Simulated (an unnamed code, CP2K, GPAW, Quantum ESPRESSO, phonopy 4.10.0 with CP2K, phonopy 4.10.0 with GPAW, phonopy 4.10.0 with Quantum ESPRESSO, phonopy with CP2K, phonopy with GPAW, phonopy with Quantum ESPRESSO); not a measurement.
# TlSbS3 (Pm-3m): modes at Γ in several programs

Is this structure of TlSbS3 (Pm-3m) stable at the zone centre, and do the programs agree?

Main program and level: Quantum ESPRESSO 7.5; DFT PBE, plane waves, GBRV ultrasoft pseudopotentials (first level).

Most raw output is cut from this account.

The structure was built from a prototype and need not be the compound's stable phase.

### Step 1. The structure

It takes space group Pm-3m (No. 221, cubic). Conventional cell: a = 4.782 Å, b = 4.782 Å, c = 4.782 Å, α = 90.00°, β = 90.00°, γ = 90.00°. Tl has 12 S at 3.38 Å nearest. Nearest to Sb lie 6 S at 2.39 Å. Nearest to S lie 2 Sb at 2.39 Å. Farther neighbours and most contacts between anions are not listed.

### Step 2. A probe with smearing

A cheap run with smearing and empty bands tells whether the crystal has a gap, which sets the smearing width and the k meshes later on.

This step: DFT PBE, scalar-relativistic, plane waves, PAW; PAW set soft_1 (unnamed code).

File input.yaml:

```yaml
crystal:
  lattice:
    - [4.7824, 0.0, 0.0]
    - [0.0, 4.7824, 0.0]
    - [0.0, 0.0, 4.7824]
  atoms:
    - { symbol: Tl, position: [0.0, 0.0, 0.0] }
    - { symbol: Sb, position: [0.5, 0.5, 0.5] }
    - { symbol: S, position: [0.5, 0.5, 0.0] }
    - { symbol: S, position: [0.5, 0.0, 0.5] }
    - { symbol: S, position: [0.0, 0.5, 0.5] }
kpoints:
  mp_grid: { grid: [4, 4, 4] }
hamiltonian:
  xc: pbe
  pseudopotentials: { kind: paw, paw: { folder: soft_1 } }
scf:
  occupations: { method: gaussian, width: 0.1 }
output:
  forces: true
  stress: true
  eigenvalues: true
```

Command:

```bash
dft run input.yaml --threads 4 --pin off --max-ram 9216MiB --backend cpu --events-out ev --progress --plain --runs-dir out
```

Run time: 0.79 s. Hardware: 4 threads of Arm Neoverse V1, shared host; peak memory 0.37 GiB.

Worked out from the results:

| Item | Value |
| --- | --- |
| pressure | 13.06 GPa |
| volume per atom | 21.88 Å³ |
| gap on the k-mesh | 0 eV |

No gap opens on this mesh, so smearing is kept; the start stands at 13 GPa.

### Step 3. Relaxing the cell, Quantum ESPRESSO PBE

A level has its own equilibrium cell, which is sought here; levels that aren't relaxed below take the first one's cell. Plane waves with GBRV ultrasoft potentials: the basis doesn't move with the atoms and converges with the cutoff.

This step: DFT PBE, plane waves, GBRV ultrasoft pseudopotentials (Quantum ESPRESSO 7.5).

File relax.py:

```python
import os
import numpy as np
from ase.io import read, write
from ase.calculators.espresso import Espresso, EspressoProfile
from ase.constraints import FixSymmetry
from ase.optimize import BFGS
from ase.filters import FrechetCellFilter

def calculator(label):
    return Espresso(profile=EspressoProfile(command='mpirun -n 4 pw.x -nk 4', pseudo_dir=os.path.abspath('pseudo')), directory=label,
                    pseudopotentials={'Tl': 'Tl.upf', 'Sb': 'Sb.upf', 'S': 'S.upf'}, kpts=(8, 8, 8),
                    input_data=dict(ecutwfc=54.0, ecutrho=324.0, occupations='smearing', smearing='fd', degauss=0.00735, conv_thr=1e-10,
                                    mixing_beta=0.7, electron_maxstep=200, tprnfor=True, tstress=True, disk_io='none'))

atoms = read('POSCAR')
atoms.set_constraint(FixSymmetry(atoms, symprec=1e-3))
atoms.calc = calculator('relax')
opt = BFGS(FrechetCellFilter(atoms), trajectory='relax.traj')
if not opt.run(fmax=0.002, steps=80):
    raise RuntimeError('relaxation not converged')
print('cell', atoms.cell.cellpar().round(4), 'volume per atom', round(atoms.get_volume() / len(atoms), 4))
```

File POSCAR:

```
Tl Sb S 
 1.0000000000000000
     4.7824000000000000    0.0000000000000000    0.0000000000000000
     0.0000000000000000    4.7824000000000000    0.0000000000000000
     0.0000000000000000    0.0000000000000000    4.7824000000000000
 Tl  Sb  S  
   1   1   3
Direct
  0.0000000000000000  0.0000000000000000  0.0000000000000000
  0.5000000000000000  0.5000000000000000  0.5000000000000000
  0.5000000000000000  0.5000000000000000  0.0000000000000000
  0.5000000000000000  0.0000000000000000  0.5000000000000000
  0.0000000000000000  0.5000000000000000  0.5000000000000000
```

Command:

```bash
python relax.py
```

Step by step:

```csv
step,energy less that of the first step (eV),volume (Å³)
1,0.0000,109.38
2,-0.1362,111.10
3,-0.7587,125.27
4,-0.8285,131.40
5,-0.8328,133.07
6,-0.8329,133.23
```

```csv
"conventional cell, symmetrised",before,after,change
a (Å),4.782,5.107,+6.8 %
b (Å),4.782,5.107,+6.8 %
c (Å),4.782,5.107,+6.8 %
volume (Å³/atom),21.88,26.65,+21.8 %
```

Final coordinates:

```
CELL_PARAMETERS angstrom
5.10735 0.00000 0.00000
0.00000 5.10735 0.00000
0.00000 0.00000 5.10735
ATOMIC_POSITIONS crystal
Tl 0.00000 0.00000 0.00000
Sb 0.50000 0.50000 0.50000
S 0.50000 0.50000 0.00000
S 0.50000 0.00000 0.50000
S 0.00000 0.50000 0.50000
```

Numbers from this step:

- volume per atom: 26.65 Å³

The cutoff is raised for this step, since the stress converges more slowly than the forces and a low one would shrink the cell.

### Step 4. Forces on displaced atoms, Quantum ESPRESSO PBE (own cell)

At the zone centre all cells move alike, so single atoms of the unit cell are moved, by 0.01 Å along the few directions that symmetry leaves unlike.

File forces.py:

```python
import os
import numpy as np
from ase.io import read, write
from ase.calculators.espresso import Espresso, EspressoProfile
from glob import glob

def calculator(label):
    return Espresso(profile=EspressoProfile(command='mpirun -n 4 pw.x -nk 4', pseudo_dir=os.path.abspath('pseudo')), directory=label,
                    pseudopotentials={'Tl': 'Tl.upf', 'Sb': 'Sb.upf', 'S': 'S.upf'}, kpts=(8, 8, 8),
                    input_data=dict(ecutwfc=40.0, ecutrho=240.0, occupations='smearing', smearing='fd', degauss=0.00735, conv_thr=1e-10,
                                    mixing_beta=0.7, electron_maxstep=200, tprnfor=True, tstress=False, disk_io='none'))

forces = []
for name in sorted(glob('POSCAR-*')):
    atoms = read(name, format='vasp')
    atoms.calc = calculator(name.replace('POSCAR', 'disp'))
    forces.append(atoms.get_forces())
    print(name, 'energy', round(atoms.get_potential_energy(), 6), 'eV  largest force', round(float(abs(forces[-1]).max()), 5), 'eV/A', flush=True)
np.save('forces.npy', np.array(forces))
```

File POSCAR:

```
Tl Sb S 
 1.0000000000000000
     5.1073482999999973    0.0000000000000000    0.0000000000000000
     0.0000000000000000    5.1073482999999973    0.0000000000000000
     0.0000000000000000    0.0000000000000000    5.1073482999999973
 Tl  Sb  S  
   1   1   3
Direct
  0.0000000000000000  0.0000000000000000  0.0000000000000000
  0.5000000000000000  0.5000000000000000  0.5000000000000000
  0.5000000000000000  0.5000000000000000  0.0000000000000000
  0.5000000000000000  0.0000000000000000  0.5000000000000000
  0.0000000000000000  0.5000000000000000  0.5000000000000000
```

File displace.py:

```python
import phonopy
from phonopy.interface.calculator import read_crystal_structure, write_supercells_with_displacements

cell, info = read_crystal_structure('POSCAR', interface_mode='vasp')
ph = phonopy.Phonopy(cell, supercell_matrix=[1, 1, 1], primitive_matrix='P')
ph.generate_displacements(distance=0.01)
write_supercells_with_displacements('vasp', ph.supercell, ph.supercells_with_displacements)
ph.save('phonopy_disp.yaml')
print(len(ph.supercells_with_displacements), 'displaced supercells of', len(ph.supercell), 'atoms')
```

Command:

```bash
python displace.py
python forces.py
```

The largest force components lie between 0.0031 and 0.022 eV/Å; forces this small want a tight SCF. The forces are taken at 40 Ry, well under the cutoff of the relaxation, so they carry a larger basis error.

### Step 5. Force constants by phonopy, Quantum ESPRESSO PBE (own cell)

Forces over shifts give the constants, symmetry fills in the rest, and the drift of the forces is removed so that the acoustic modes vanish at Γ.

File phonons.py:

```python
import numpy as np
import phonopy

ph = phonopy.load('phonopy_disp.yaml', produce_fc=False, is_nac=False)
f = np.load('forces.npy')
ph.forces = f - f.mean(axis=1, keepdims=True)
ph.produce_force_constants()
ph.symmetrize_force_constants()
ph.run_qpoints([[0, 0, 0]])
print('THz', np.round(ph.qpoints.frequencies[0], 3))
ph.set_irreps([0, 0, 0], degeneracy_tolerance=0.05)
ph.show_irreps()
```

Command:

```bash
python phonons.py
```

Worked out from the results:

```yaml
highest_optical_zone_centre_mode_no_lo_to_term: 173.4 cm⁻¹
lowest_optical_zone_centre_mode: -103.1 cm⁻¹
```

No LO-TO term; unit eigenvectors of the mass-weighted matrix. Modes at Γ, with each element's share of the kinetic energy (negative means imaginary):

```csv
mode,frequency (cm⁻¹),symmetry,Tl %,Sb %,S %
1,-103.1,T1u,1,22,76
2,-103.1,T1u,1,22,76
3,-103.1,T1u,1,22,76
4,-79.9,T2u,0,0,100
5,-79.9,T2u,0,0,100
6,-79.9,T2u,0,0,100
7,-20.8,T1u,50,37,13
8,-20.8,T1u,50,37,13
9,-20.8,T1u,50,37,13
10,0.0,T1u,48,29,23
11,0.0,T1u,48,29,23
12,0.0,T1u,48,29,23
13,173.4,T1u,0,12,88
14,173.4,T1u,0,12,88
15,173.4,T1u,0,12,88
```

Displacements in mode 2 (-103.1 cm⁻¹), the largest set to 1:
```
Tl1  0.00 -0.02 -0.07
Sb2  0.00 -0.11 -0.39
S3   0.00  0.27 -0.03
S4   0.00 -0.01  1.00
S5   0.00  0.27  1.00
```

Displacements in mode 8 (-20.8 cm⁻¹), the largest set to 1:
```
Tl1  0.00 -0.06  0.90
Sb2  0.00  0.07 -1.00
S3   0.00  0.04 -0.85
S4   0.00  0.06 -0.55
S5   0.00  0.04 -0.55
```

The lowest optical mode at Γ is imaginary, 103i cm⁻¹.

### Step 6. The level's own cell, GPAW PBE

A level has its own equilibrium cell, which is sought here; levels that aren't relaxed below take the first one's cell. Plane waves don't move with the atoms and converge with the cutoff; the PAW setups add fixed atomic parts.

This step: DFT PBE, scalar-relativistic, plane waves, GPAW PAW setups (GPAW 26.7.0).

File relax.py:

```python
import os
import numpy as np
from ase.io import read, write
from gpaw import GPAW, PW, FermiDirac
from ase.constraints import FixSymmetry
from ase.optimize import BFGS
from ase.filters import FrechetCellFilter

def calculator(label):
    return GPAW(mode=PW(650), xc='PBE', kpts={'size': (8, 8, 8), 'gamma': True}, occupations=FermiDirac(0.1),
                convergence={'forces': 1e-4, 'density': 1e-7}, maxiter=200, txt=label + '.txt')

atoms = read('POSCAR')
atoms.set_constraint(FixSymmetry(atoms, symprec=1e-3))
atoms.calc = calculator('relax')
opt = BFGS(FrechetCellFilter(atoms), trajectory='relax.traj')
if not opt.run(fmax=0.002, steps=80):
    raise RuntimeError('relaxation not converged')
print('cell', atoms.cell.cellpar().round(4), 'volume per atom', round(atoms.get_volume() / len(atoms), 4))
```

POSCAR is that of step 4.

Command:

```bash
mpirun -n 4 gpaw python relax.py
```

Step by step:

```csv
step,energy less that of the first step (eV),volume (Å³)
1,0.0000,133.23
2,-0.0001,133.17
3,-0.0006,132.33
```

```csv
"conventional cell, symmetrised",before,after,change
a (Å),5.107,5.096,-0.2 %
b (Å),5.107,5.096,-0.2 %
c (Å),5.107,5.096,-0.2 %
volume (Å³/atom),26.65,26.47,-0.7 %
```

The relaxed structure:

```
Tl Sb S
1.0
     5.09590    0.00000    0.00000
     0.00000    5.09590    0.00000
     0.00000    0.00000    5.09590
Tl Sb S
1 1 3
Direct
  0.00000 0.00000 0.00000
  0.50000 0.50000 0.50000
  0.50000 0.50000 0.00000
  0.50000 0.00000 0.50000
  0.00000 0.50000 0.50000
```

Numbers from this step:

```yaml
volume_per_atom: 26.47 Å³
```

Its volume is 0.7 % below that of the first level. The cutoff is raised for this step, since the stress converges more slowly than the forces and a low one would shrink the cell.

### Step 7. Forces on displaced atoms, GPAW PBE (own cell)

File forces.py:

```python
import os
import numpy as np
from ase.io import read, write
from gpaw import GPAW, PW, FermiDirac
from glob import glob
from ase.parallel import parprint, world

def calculator(label):
    return GPAW(mode=PW(500), xc='PBE', kpts={'size': (8, 8, 8), 'gamma': True}, occupations=FermiDirac(0.1),
                convergence={'forces': 1e-4, 'density': 1e-7}, maxiter=200, txt=label + '.txt')

forces = []
for name in sorted(glob('POSCAR-*')):
    atoms = read(name, format='vasp')
    atoms.calc = calculator(name.replace('POSCAR', 'disp'))
    forces.append(atoms.get_forces())
    parprint(name, 'energy', round(atoms.get_potential_energy(), 6), 'eV  largest force', round(float(abs(forces[-1]).max()), 5), 'eV/A', flush=True)
if world.rank == 0:
    np.save('forces.npy', np.array(forces))
```

File POSCAR:

```
Tl Sb S 
 1.0000000000000000
     5.0959024999999984    0.0000000000000000    0.0000000000000000
     0.0000000000000000    5.0959024999999984    0.0000000000000000
     0.0000000000000000    0.0000000000000000    5.0959024999999984
 Tl  Sb  S  
   1   1   3
Direct
  0.0000000000000000  0.0000000000000000  0.0000000000000000
  0.5000000000000000  0.5000000000000000  0.5000000000000000
  0.5000000000000000  0.5000000000000000  0.0000000000000000
  0.5000000000000000  0.0000000000000000  0.5000000000000000
  0.0000000000000000  0.5000000000000000  0.5000000000000000
```

displace.py is that of step 4.

Command:

```bash
python displace.py
mpirun -n 4 gpaw python forces.py
```

Numbers from this step:

```yaml
net_force_left_over_by_displaced_cell: 5.00e-5, 5.00e-5, 2.00e-5 eV/Å
```

The largest force components lie between 0.0024 and 0.022 eV/Å; forces this small want a tight SCF.

### Step 8. Force constants by phonopy, GPAW PBE (own cell)

phonons.py is that of step 5.

Command:

```bash
python phonons.py
```

Numbers from this step:

```yaml
highest_optical_zone_centre_mode_no_lo_to_term: 172.6 cm⁻¹
lowest_optical_zone_centre_mode: -103.7 cm⁻¹
```

No LO-TO term; unit eigenvectors of the mass-weighted matrix. The modes at Γ (shares of kinetic energy by element, %) (negative means imaginary):

```csv
mode,frequency (cm⁻¹),symmetry,Tl %,Sb %,S %
1,-103.7,T1u,1,22,76
2,-103.7,T1u,1,22,76
3,-103.7,T1u,1,22,76
4,-83.7,T2u,0,0,100
5,-83.7,T2u,0,0,100
6,-83.7,T2u,0,0,100
7,-14.2,T1u,50,37,13
8,-14.2,T1u,50,37,13
9,-14.2,T1u,50,37,13
10,0.0,T1u,48,29,23
11,0.0,T1u,48,29,23
12,0.0,T1u,48,29,23
13,172.6,T1u,0,12,88
14,172.6,T1u,0,12,88
15,172.6,T1u,0,12,88
```

The highest optical mode goes from 173.4 cm⁻¹ in the first level to 172.6 cm⁻¹, in a cell 0.7 % smaller.

### Step 9. The two compared: Quantum ESPRESSO PBE GBRV ultrasoft 40 (own cell) and GPAW PBE 500 (own cell)

Both runs label their modes, so like is set beside like.

Worked out from the results:

```
root-mean-square difference : 3.8 cm⁻¹
largest difference          : 6.52 cm⁻¹
```

Optical modes, paired by symmetry label. Frequencies side by side, by row:

```csv
q (reciprocal lattice),mode,Quantum ESPRESSO PBE GBRV ultrasoft 40 (own cell) (cm⁻¹),GPAW PBE 500 (own cell) (cm⁻¹)
0 0 0,1,-103.1,-103.7
0 0 0,2,-103.1,-103.7
0 0 0,3,-103.1,-103.7
0 0 0,4,-79.92,-83.72
0 0 0,5,-79.92,-83.72
0 0 0,6,-79.92,-83.72
0 0 0,7,-20.76,-14.24
0 0 0,8,-20.76,-14.24
0 0 0,9,-20.76,-14.24
0 0 0,13,173.4,172.6
0 0 0,14,173.4,172.6
0 0 0,15,173.4,172.6
```

The largest difference on the solved modes is 6.5 cm⁻¹, 3.8 % of the first level's highest frequency, on a mode that goes from 21i to 14i cm⁻¹.

### Step 10. Displaced cells, CP2K PBE DZVP-MOLOPT-SR-GTH

Gaussian orbitals (DZVP-MOLOPT-SR-GTH) carry the states and a plane-wave grid the density; both limit the forces.

This step: DFT PBE, Gaussian and plane waves, DZVP-MOLOPT-SR-GTH basis, GTH pseudopotentials (CP2K 2026.2).

File forces.py:

```python
import os
import numpy as np
from ase.io import read, write
from ase.units import Rydberg
from ase.calculators.cp2k import CP2K
from glob import glob

INP = '''&FORCE_EVAL
 &DFT
  &XC
   &XC_FUNCTIONAL PBE
   &END
  &END
  &MGRID
   REL_CUTOFF 60
  &END
  &QS
   EPS_DEFAULT 1E-12
  &END
  &KPOINTS
   SCHEME MONKHORST-PACK 8 8 8
   GAMMA_CENTERED T
  &END
  &SCF
   EPS_SCF 2E-8
   SCF_GUESS ATOMIC
   ADDED_MOS 10
   &DIAGONALIZATION
   &END
   &MIXING
    METHOD BROYDEN_MIXING
    ALPHA 0.2
    NBUFFER 10
   &END
   &SMEAR
    METHOD FERMI_DIRAC
    ELECTRONIC_TEMPERATURE 1160
   &END
  &END
 &END
&END'''

def calculator(label):
    return CP2K(command='mpirun -n 4 cp2k.psmp -s', label=label, xc=None, basis_set='DZVP-MOLOPT-SR-GTH', basis_set_file='BASIS_MOLOPT',
                potential_file='GTH_POTENTIALS', pseudo_potential='GTH-PBE', cutoff=800 * Rydberg, max_scf=200,
                stress_tensor=False, print_level='MEDIUM', inp=INP)

forces = []
for name in sorted(glob('POSCAR-*')):
    atoms = read(name, format='vasp')
    atoms.calc = calculator(name.replace('POSCAR', 'disp'))
    forces.append(atoms.get_forces())
    print(name, 'energy', round(atoms.get_potential_energy(), 6), 'eV  largest force', round(float(abs(forces[-1]).max()), 5), 'eV/A', flush=True)
    atoms.calc.close()
np.save('forces.npy', np.array(forces))
```

File POSCAR:

```
Tl Sb S 
 1.0000000000000000
     5.1073482999999973    0.0000000000000000    0.0000000000000000
     0.0000000000000000    5.1073482999999973    0.0000000000000000
     0.0000000000000000    0.0000000000000000    5.1073482999999973
 Tl  Sb  S  
   1   1   3
Direct
  0.0000000000000000  0.0000000000000000  0.0000000000000000
  0.5000000000000000  0.5000000000000000  0.5000000000000000
  0.5000000000000000  0.5000000000000000  0.0000000000000000
  0.5000000000000000  0.0000000000000000  0.5000000000000000
  0.0000000000000000  0.5000000000000000  0.5000000000000000
```

displace.py is that of step 7.

Command:

```bash
python displace.py
python forces.py
```

Numbers from this step:

| Property | Result |
| --- | --- |
| net force left over, by displaced cell | 1.60e-4, 9.00e-5, 1.00e-5 eV/Å |

The largest force components lie between 0.003 and 0.026 eV/Å; forces this small want a tight SCF.

### Step 11. Force constants by phonopy, CP2K PBE DZVP-MOLOPT-SR-GTH

phonons.py is that of step 8.

Command:

```bash
python phonons.py
```

Numbers from this step:

- highest optical zone-centre mode (no LO-TO term): 184.4 cm⁻¹
- lowest optical zone-centre mode: -114.9 cm⁻¹

No LO-TO term; unit eigenvectors of the mass-weighted matrix. Modes at Γ, with each element's share of the kinetic energy (negative means imaginary):

```csv
mode,frequency (cm⁻¹),symmetry,Tl %,Sb %,S %
1,-114.9,T1u,1,24,75
2,-114.9,T1u,1,24,75
3,-114.9,T1u,1,24,75
4,-98.4,T2u,0,0,100
5,-98.4,T2u,0,0,100
6,-98.4,T2u,0,0,100
7,0.0,T1u,48,29,23
8,0.0,T1u,48,29,23
9,0.0,T1u,48,29,23
10,8.3,T1u,51,34,15
11,8.3,T1u,51,34,15
12,8.3,T1u,51,34,15
13,184.4,T1u,0,13,87
14,184.4,T1u,0,13,87
15,184.4,T1u,0,13,87
```

The highest optical mode goes from 173 cm⁻¹ in the first level to 184 cm⁻¹ in the same cell.

### Step 12. Side by side: Quantum ESPRESSO PBE GBRV ultrasoft 40 (own cell) and CP2K PBE DZVP-MOLOPT-SR-GTH 800

Worked out from the results:

* root-mean-square difference: 19.03 cm⁻¹
* largest difference: 29.1 cm⁻¹

Optical modes, paired by symmetry label. Frequencies side by side, by row:

```csv
q (reciprocal lattice),mode,Quantum ESPRESSO PBE GBRV ultrasoft 40 (own cell) (cm⁻¹),CP2K PBE DZVP-MOLOPT-SR-GTH 800 (cm⁻¹)
0 0 0,1,-103.1,-114.9
0 0 0,2,-103.1,-114.9
0 0 0,3,-103.1,-114.9
0 0 0,4,-79.92,-98.37
0 0 0,5,-79.92,-98.37
0 0 0,6,-79.92,-98.37
0 0 0,7,-20.76,8.34
0 0 0,8,-20.76,8.34
0 0 0,9,-20.76,8.34
0 0 0,13,173.4,184.4
0 0 0,14,173.4,184.4
0 0 0,15,173.4,184.4
```

The largest difference on the solved modes is 29.1 cm⁻¹, 17 % of the first level's highest frequency, on a mode that goes from 21i to 8 cm⁻¹.

(Continued in part 2 of 2.)

[Host names and launcher messages were left out of these logs when they were recorded.]

[Logs are printed without paths, hosts, clocks, repeated set-up lines and the standing remarks that a program may print on its own settings, such as how far it seeks lower states.]

[Hosts, paths, dates, database ids (printed as entryN), source tags and the programs' standing remarks are cut or masked in the printed files.]
